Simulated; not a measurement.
Entries from a set of simulations; values are calculated unless marked as measured.

```
! title: LaScH6 (built on the sites of a database entry of LaAlH6): from the cell to its phonons
! method: DFT PBEsol, scalar-relativistic, plane waves, PAW
! program: unnamed code
! settings of one run: cutoff 420 eV, 10×10×10 k-mesh, 2×2×2 q-mesh, fixed occupations
! cost: 5 runs, 7.6 min in all on 8 threads of Intel Xeon Platinum 8259CL at 2.50GHz (Skylake/Cascade Lake), shared host (the runs of this entry)
! notes: The structure was built from a prototype and need not be the compound’s stable phase. The program’s warnings: phonon interpolation lacks quadrupole term and vibrations at or below zero. The program warns that the interpolation holds no quadrupole term, so branches close to Γ can be off in this crystal. Spin-orbit coupling is left out, which can matter for the heavy elements here. The starting cell was built on a prototype and not taken from a measurement, so the phase need not exist. With the field response the log warns that the k mesh is coarse for the force constants too, so the frequencies may not be converged. [rest of the remark cut]
! space group after relaxation (within 0.01 Å): R-3m
! volume per atom: 10.4 Å³
! gap on the k-mesh: 0.596 eV
! highest optical mode at the zone centre (no LO-TO term): 1428 cm⁻¹
! top of the zone-centre spectrum with the field: 1428 cm⁻¹
! lowest optical zone-centre mode: -483 cm⁻¹
! mean high-frequency dielectric constant: 11.2
! largest Born charge (third of the trace): 3.98 e
! lowest mode on the q mesh (acoustic modes at Γ apart): -483 cm⁻¹
! highest frequency on the path or at a solved wavevector: 1432 cm⁻¹
! imaginary modes on the 2×2×2 q mesh: yes
CELL_PARAMETERS angstrom
3.22343 1.86105 2.30383
-3.22343 1.86105 2.30383
0.00000 -3.72209 2.30383
ATOMIC_POSITIONS crystal
La 0.50000 0.50000 0.50000
Sc 0.00000 0.00000 0.00000
H 0.96278 0.32609 0.32609
H 0.32609 0.96278 0.32609
H 0.32609 0.32609 0.96278
H 0.03722 0.67391 0.67391
H 0.67391 0.03722 0.67391
H 0.67391 0.67391 0.03722
```

[Logs are printed without paths, hosts, clocks, repeated set-up lines and the standing remarks that a program may print on its own settings, such as how far it seeks lower states.]

[Hosts, paths, dates, database ids (printed as entryN), source tags and the programs' standing remarks are cut or masked in the printed files.]
